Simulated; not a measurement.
## What other settings do to the phonons of (LiCl)1(MgS)3 [001] superlattice, started as rocksalt type

Which inputs matter for the phonons of (LiCl)1(MgS)3 [001] superlattice, started as rocksalt type, and which break the run?

Method: DFT PBE, scalar-relativistic, plane waves, PAW.

This is a report of a sequence of runs, with most program output left out.

The structure was built from a prototype and need not be the compound's stable phase.

## (1) The starting structure

Symmetry: P4/mmm, No. 123, tetragonal system. The conventional cell has a = 3.676 Å, b = 3.676 Å, c = 10.504 Å, α = 90.00°, β = 90.00°, γ = 90.00°. Nearest to Cl lie 4 Li at 2.60 Å and 2 Mg at 2.68 Å. Nearest to Li lie 4 Cl at 2.60 Å and 2 S at 2.61 Å. Nearest to Mg lie 5 S at 2.57 to 2.60 Å and 1 Cl at 2.68 Å. Nearest to Mg lie 6 S at 2.60 to 2.65 Å. Nearest to S lie 5 Mg at 2.60 to 2.65 Å and 1 Li at 2.61 Å. S has 6 Mg at 2.57 to 2.60 Å nearest. Farther neighbours and most contacts between anions are not listed.

## (2) Zone-centre response

The cell comes from relaxations at this level that are not shown. The zone centre is the only wavevector solved here; it holds the modes that light can see, as far as symmetry allows. The response to a homogeneous field gives the Born charges and the dielectric tensor, and its change with displacement the Raman tensors.

Contents of input.yaml:

```yaml
crystal:
  lattice:
    - [2.5993610495, 2.5993610495, 0.0]
    - [-2.5993610495, 2.5993610495, 0.0]
    - [0.0, 0.0, 10.5039034463]
  atoms:
    - { symbol: Cl, position: [0.5, 0.5, 0.0] }
    - { symbol: Li, position: [0.0, 0.0, 0.0] }
    - { symbol: Mg, position: [0.5, 0.5, 0.2552928592] }
    - { symbol: Mg, position: [0.0, 0.0, 0.5] }
    - { symbol: Mg, position: [0.5, 0.5, 0.7447071408] }
    - { symbol: S, position: [0.0, 0.0, 0.2481599491] }
    - { symbol: S, position: [0.5, 0.5, 0.5] }
    - { symbol: S, position: [0.0, 0.0, 0.7518400509] }
kpoints:
  mp_grid: { grid: [8, 8, 2] }
hamiltonian:
  xc: pbe
scf:
  occupations: { method: fixed }
output:
  eigenvalues: true
phonons:
  method: dfpt
  dielectric: true
  rigid_motions: translations
  raman: true
```

Started as:

```
> dft run input.yaml --threads 4 --pin off --max-ram 14336MiB --backend cpu --events-out ev --progress --plain --runs-dir out
```

It took 7.2 min on 4 threads of Arm Neoverse V1, shared host; peak memory 2.3 GiB.

A gap read on the k-mesh alone can miss the band edges.

This step gave:

| Property | Result |
| --- | --- |
| gap on the k-mesh | 2.831 eV |
| volume per atom | 17.74 Å³ |
| sum-rule residual before enforcement | 0.001372 eV/Å² |
| miss of the charge sum rule | 0.01172 e |
| estimated error of the dielectric tensor | 0.01694 |
| estimated error of the Born charges | 0.01298 e |
| point group | 4/mmm |
| highest optical mode at the zone centre (no LO-TO term) | 322.3 cm⁻¹ |
| lowest optical zone-centre mode | 101.8 cm⁻¹ |
| mean high-frequency dielectric constant | 4.711 |
| largest Born charge (third of the trace) | 2.320 e |
| mean static dielectric constant | 15.99 |
| top of the zone-centre spectrum with the field | 395.1 cm⁻¹ |

Without the LO-TO term. Patterns of degenerate modes are one choice out of their space. The modes at Γ (shares of kinetic energy by element, %):

| mode | frequency (cm⁻¹) | symmetry | Cl % | Li % | Mg % | S % |
| --- | --- | --- | --- | --- | --- | --- |
| 1 | 0.0 | acoustic | 17 | 3 | 34 | 45 |
| 2 | 0.0 | acoustic | 17 | 3 | 34 | 45 |
| 3 | 0.0 | acoustic | 17 | 3 | 34 | 45 |
| 4 | 101.8 | Eg | 0 | 0 | 54 | 46 |
| 5 | 101.8 | Eg | 0 | 0 | 54 | 46 |
| 6 | 106.1 | Eu | 62 | 6 | 16 | 16 |
| 7 | 106.1 | Eu | 62 | 6 | 16 | 16 |
| 8 | 127.8 | Eu | 10 | 1 | 54 | 35 |
| 9 | 127.8 | Eu | 10 | 1 | 54 | 35 |
| 10 | 153.8 | A2u | 55 | 1 | 36 | 8 |
| 11 | 173.8 | Eu | 10 | 89 | 0 | 0 |
| 12 | 173.8 | Eu | 10 | 89 | 0 | 0 |
| 13 | 184.0 | A1g | 0 | 0 | 42 | 58 |
| 14 | 184.1 | A2u | 9 | 3 | 70 | 18 |
| 15 | 221.7 | A2u | 2 | 55 | 11 | 32 |
| 16 | 238.4 | Eu | 1 | 0 | 53 | 46 |
| 17 | 238.4 | Eu | 1 | 0 | 53 | 46 |
| 18 | 244.3 | Eg | 0 | 0 | 46 | 54 |
| 19 | 244.3 | Eg | 0 | 0 | 46 | 54 |
| 20 | 259.0 | Eu | 0 | 0 | 42 | 57 |
| 21 | 259.0 | Eu | 0 | 0 | 42 | 57 |
| 22 | 266.5 | A2u | 12 | 7 | 29 | 52 |
| 23 | 290.8 | A1g | 0 | 0 | 58 | 42 |
| 24 | 322.3 | A2u | 5 | 30 | 20 | 45 |

Displacements in mode 5 (101.8 cm⁻¹), the largest set to 1:
```
Cl1  0.00  0.00  0.00
Li2  0.00  0.00  0.00
Mg3  1.00  0.03  0.00
Mg4  0.00  0.00  0.00
Mg5 -1.00 -0.03  0.00
S6   0.80  0.02  0.00
S7   0.00  0.00  0.00
S8  -0.80 -0.02  0.00
```

Displacements in mode 23 (290.8 cm⁻¹), the largest set to 1:
```
Cl1  0.00  0.00  0.00
Li2  0.00  0.00  0.00
Mg3  0.00  0.00 -1.00
Mg4  0.00  0.00  0.00
Mg5  0.00  0.00  1.00
S6   0.00  0.00  0.74
S7   0.00  0.00  0.00
S8   0.00  0.00 -0.74
```

Before it was imposed, the acoustic sum rule was missed by 0.0014 eV/Å² and the charge sum rule by 0.012 e. Small misses are needed for a sound result but don't prove that mesh and cutoff are converged. The lowest optical mode is real, 102 cm⁻¹.

The log warns of the k mesh: “the force constants stand on the 8×8×2 k-mesh, whose period is 12.88 times the interband length at k = (0.0000, 0.0000, 0.0000), direct gap 3.325 eV, under 14: take them and everything formed from them as unconverged”.

## (3) Test: looser force threshold

The change under test: looser force threshold. Small displacements give small forces, which a loose threshold can swamp. Against the base run the input also has finite displacements, to which this key belongs, in place of linear response, in the unit cell, no field response, no Raman tensors and a cap on SCF iterations.

input.yaml: that of step 2 with these lines changed.

```diff
@@ -20,2 +20,3 @@
   occupations: { method: fixed }
+  max_iter: 90
 output:
@@ -23,5 +24,5 @@
 phonons:
-  method: dfpt
-  dielectric: true
-  rigid_motions: translations
-  raman: true
+  method: fd
+  supercell: [1, 1, 1]
+  dr2_threshold: 0.0001
+  amplitude: 0.002
```

Run time: 28 s. Hardware: 4 threads; peak memory 0.54 GiB.

The run finished. A setting was moved off its sound value on purpose, so it serves as a test and not as the result.

The fault put into the input: a force threshold too loose for the displacement.

## (4) Test: listed wavevectors

The change under test: listed wavevectors. Wavevectors can be solved one by one, with no interpolation. Against the base run the input also has no field response and no Raman tensors.

input.yaml: that of step 3 with these lines changed.

```diff
@@ -20,3 +20,2 @@
   occupations: { method: fixed }
-  max_iter: 90
 output:
@@ -24,5 +23,3 @@
 phonons:
-  method: fd
-  supercell: [1, 1, 1]
-  dr2_threshold: 0.0001
-  amplitude: 0.002
+  method: dfpt
+  qpoints: [[0.5, 0, 0], [0.5, 0.5, 0], [0.25, 0, 0]]
```

It took 6.7 min on 4 threads; peak memory 1.7 GiB.

This step gave:

| Quantity | Value |
| --- | --- |
| sum-rule residual before enforcement | 0.001386 eV/Å² |

Frequencies (cm⁻¹) solved at each listed wavevector; negative means imaginary. Points related by symmetry give equal rows. Frequencies by wavevector, by row:

| q in reciprocal lattice units | mode 1 | mode 2 | mode 3 | mode 4 | mode 22 | mode 23 | mode 24 |
| --- | --- | --- | --- | --- | --- | --- | --- |
| 0.5 0 0 | 107.6 | 126.9 | 131.3 | 152.7 | 327 | 360.5 | 365.3 |
| 0.5 0.5 0 | 118.8 | 126.4 | 126.4 | 131.4 | 281.9 | 297.9 | 297.9 |
| 0.25 0 0 | 84.2 | 89.9 | 119.1 | 121 | 337.9 | 355.3 | 379.8 |

Without the LO-TO term. Patterns of degenerate modes are one choice out of their space. Modes at Γ, with each element's share of the kinetic energy:

(Unchanged from step 2.)

Solved one by one, the lowest modes are 107.6 cm⁻¹ at q = (0.5, 0, 0), 118.8 cm⁻¹ at q = (0.5, 0.5, 0) and 84.2 cm⁻¹ at q = (0.25, 0, 0).

## (5) What came out

| Quantity | Value |
| --- | --- |
| highest optical mode at the zone centre (no LO-TO term), base | 322 cm⁻¹ |
| lowest optical zone-centre mode, base | 102 cm⁻¹ |
| highest optical mode at the zone centre (no LO-TO term), listed wavevectors | 322 cm⁻¹ |
| lowest optical zone-centre mode, listed wavevectors | 102 cm⁻¹ |

With finite displacements and looser force threshold in place of linear response, the modes at Γ move by up to 3.1 cm⁻¹, and the result is not to be trusted. Solved one by one, the lowest modes are 107.6 cm⁻¹ at q = (0.5, 0, 0), 118.8 cm⁻¹ at q = (0.5, 0.5, 0) and 84.2 cm⁻¹ at q = (0.25, 0, 0). With the field response the log warns that the k mesh is coarse for the force constants too, so the frequencies may not be converged. The starting cell was built on a prototype and not taken from a measurement, so the phase need not exist. These are harmonic frequencies at zero temperature: anharmonic shifts, linewidths and thermal expansion are left out.

[Logs are printed without paths, hosts, clocks, repeated set-up lines and the standing remarks that a program may print on its own settings, such as how far it seeks lower states.]

[Hosts, paths, dates, database ids (printed as entryN), source tags and the programs' standing remarks are cut or masked in the printed files.]
